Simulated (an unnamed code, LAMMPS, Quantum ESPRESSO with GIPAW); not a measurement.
# From local structure to NMR parameters in P2Si3Na8O15

The model is a phosphosilicate glass of 28 atoms, P2Si3Na8O15, relaxed by DFT.

```
P Si Na O
1.0
     8.03008    0.22487   -0.01567
     0.22487    6.38413    0.15707
    -0.01567    0.15707    7.36632
P Si Na O
2 3 8 15
Cartesian
  7.5108 2.9149 1.7929
  2.5405 6.0364 2.6228
  1.4624 3.4208 6.7903
  0.5625 1.4762 4.3544
  5.6826 1.3965 5.1154
  8.2384 5.0906 4.0201
  5.4973 6.2792 2.6285
  4.1484 3.6841 4.9569
  6.4987 4.7127 6.7535
  2.9935 2.7646 2.3500
  3.2290 6.0032 6.8249
  4.7733 1.9068 0.3080
  8.1794 6.8950 7.5801
  3.0380 3.5533 7.0758
  1.1741 2.1114 5.7244
  1.2651 5.4951 1.9995
  0.7373 4.7494 6.2724
  7.2587 0.7986 4.5424
  3.4120 4.9454 3.2696
  0.2465 2.7016 3.2594
  5.1959 0.2245 6.1564
  6.7503 1.6245 1.5869
  0.7500 2.6455 0.8438
  4.7148 1.6587 3.8554
  6.7310 4.2113 1.7146
  1.8105 0.5956 3.7338
  3.3618 6.9196 1.6598
  6.0315 2.7781 5.8977
```

Atoms are numbered through the whole cell, in this order.

```
atom  surroundings  mean bond (Å)
 Na6         Na[6]          2.499
 Na7         Na[5]          2.463
 Na8         Na[4]          2.323
 Na9         Na[4]          2.273
Na10         Na[7]          2.640
Na11         Na[4]          2.524
Na12         Na[5]          2.379
Na13         Na[6]          2.598
```

Q: Estimate the NMR parameters of these atoms (PBE; GIPAW shieldings, PAW field gradients).

Shifts follow from reference lines fitted to measured solids with this functional and these files. 23Na: δ = (558.5 − σ) / 1.367, zero at aqueous Na+, fitted to 5 measured sites in Na2S, Na2Si2O5, NaCl, NaF and NaOH, with a scatter of 2.9 ppm (standard error over the points kept). Those crystals were relaxed in atoms and cell by the unnamed code on the PAW set used for this model (soft_1). The σ that goes into the line is σ_iso plus the shape term of a spherical sample, 7.3 ppm here. Of the shifts, some of 23Na (fitted from 7.17 to 49.8 ppm) lie beyond the fitted range, where the error can exceed the scatter.

σ_iso holds no macroscopic shape term. C_Q is for 23Na.

```
atom  σ_iso (ppm)  span (ppm)  δ_iso (ppm)  C_Q (MHz)   η_Q
 Na6        537.3        33.4         10.1       5.20  0.66
 Na7        550.2        27.4          0.7       3.88  0.63
 Na8        522.0        43.6         21.3       4.77  0.85
 Na9        514.1        42.4         27.1      -4.10  0.38
Na10        556.2        34.5         -3.7       4.29  0.68
Na11        549.6        37.4          1.1      -3.27  0.57
Na12        528.3        21.7         16.7       2.77  0.54
Na13        550.6        32.3          0.4       4.64  0.56
```

The 23Na shift falls as the mean bond lengthens (correlation -0.94 over 8 atoms). A cell this small, quenched at 50 K/ps, samples local units but gives no reliable shares of them. Strain and the lack of motion tend to raise the couplings of tetrahedral and modifier sites above measured ones. The k mesh (2×2×2, shifted) is coarse and was not converged for this cell. The reference line of 23Na has a scatter of 2.9 ppm.

Wall times in the study that this comes from, which may hold more runs than are used here (PBE, Na8Si3P2O15, 28 atoms, k-mesh 2×2×2), on shared hosts:

| program | run | cutoff | hardware | wall time |
| --- | --- | --- | --- | --- |
| unnamed code | SCF and fields at the nuclei | 420 eV | 4 threads of Arm Neoverse V1 | 12 s |

Each time is that of one step. Some steps read the files of earlier runs, which need not all be listed here.

[Logs are printed without paths, hosts, clocks, repeated set-up lines and the standing remarks that a program may print on its own settings, such as how far it seeks lower states.]

[Hosts, paths, dates, database ids (printed as entryN), source tags and the programs' standing remarks are cut or masked in the printed files.]

[Where a shifted k mesh is named, it is that of the shielding runs; field gradients and relaxations by the unnamed code can have run on the unshifted mesh.]

[This study's Quantum ESPRESSO runs used a patched development version (8.0dev).]
